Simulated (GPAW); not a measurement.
# BN in line between two Si chains: current against bias, fitted and tested on a withheld row

System: BN in line between two Si chains, 10 Si, 1 B and 1 N in the cell. Cell as run: a = 9.000, b = 9.000, c = 24.600 Å, angles 90.0, 90.0, 90.0°, 12 atoms. From the study “Ballistic transport through BN in line between two Si chains, cheap and dear”.

Method: GPAW LCAO, PAW setups; Landauer transmission from Green's functions with principal layers (ASE), zero bias; GPAW LCAO, PAW setups; Landauer transmission from Green's functions with principal layers (ASE), zero bias (GPAW 26.7.0). Settings shared by all rows: DZP basis, PBE, grid spacing 0.18 Å, smearing width 0.1 eV, energies (-3, 3, 0.075) eV, broadening 0.0001 eV, 1×1×3 SCF mesh, 17 k-points along the leads, period 6.6 Å, temperature 300 K. The geometry was built from estimated bond lengths and not relaxed, so the numbers describe this model structure. The currents use the zero-bias T(E) throughout, which holds only while the bias is small against the distance to the nearest feature.

Current through one cell, from the zero-bias transmission. not self-consistent under bias; the bias window is split evenly.

Computed values, one withheld:

```tsv
bias (V)	current (μA)
0.1	11.4
0.2	22.8
0.5	?
1	110.2
1.5	158.5
2	200.9
```

Q: Choose a law, fit it, and give the withheld current (bias = 0.5 V).

**Law.** With a transmission fixed at zero bias and a window split evenly, the current is odd in the bias: the first term is the conductance and the next ones follow the change of the transmission across the window. In symbols, I = c1 V + c3 V³ + c5 V⁵, with current in μA.

**Fit.** Least squares on 5 rows gives c1 = 114.268, c3 = -4.291 and c5 = 0.20911.

```tsv
bias (V)	computed	fit	computed − fit
0.1	11.4	11.42	-0.02
0.2	22.8	22.82	-0.02
1	110.2	110.19	0.01
1.5	158.5	158.51	-0.01
2	200.9	200.90	0.00
```

In this fit the linear term is a conductance of 1.47 G₀ (G₀ = 77.48 μS).

**Prediction.** At bias = 0.5 V the law predicts 56.60 μA. The computed value is 56.6 μA, within one unit of its last digit of the prediction. The row lies between fitted rows, so this is an interpolation. The miss is of the size of the rounding of the printed values.

Run time: 86 s on 1 thread of Arm Neoverse N1, shared host (GPAW, transmission, PBE, LCAO, Si10BN, 12 atoms, k-mesh 1×1×3, basis dzp, transverse mesh 1×1).

[Logs are printed without paths, hosts, clocks, repeated set-up lines and the standing remarks that a program may print on its own settings, such as how far it seeks lower states.]

[Hosts, paths, dates, database ids (printed as entryN), source tags and the programs' standing remarks are cut or masked in the printed files.]
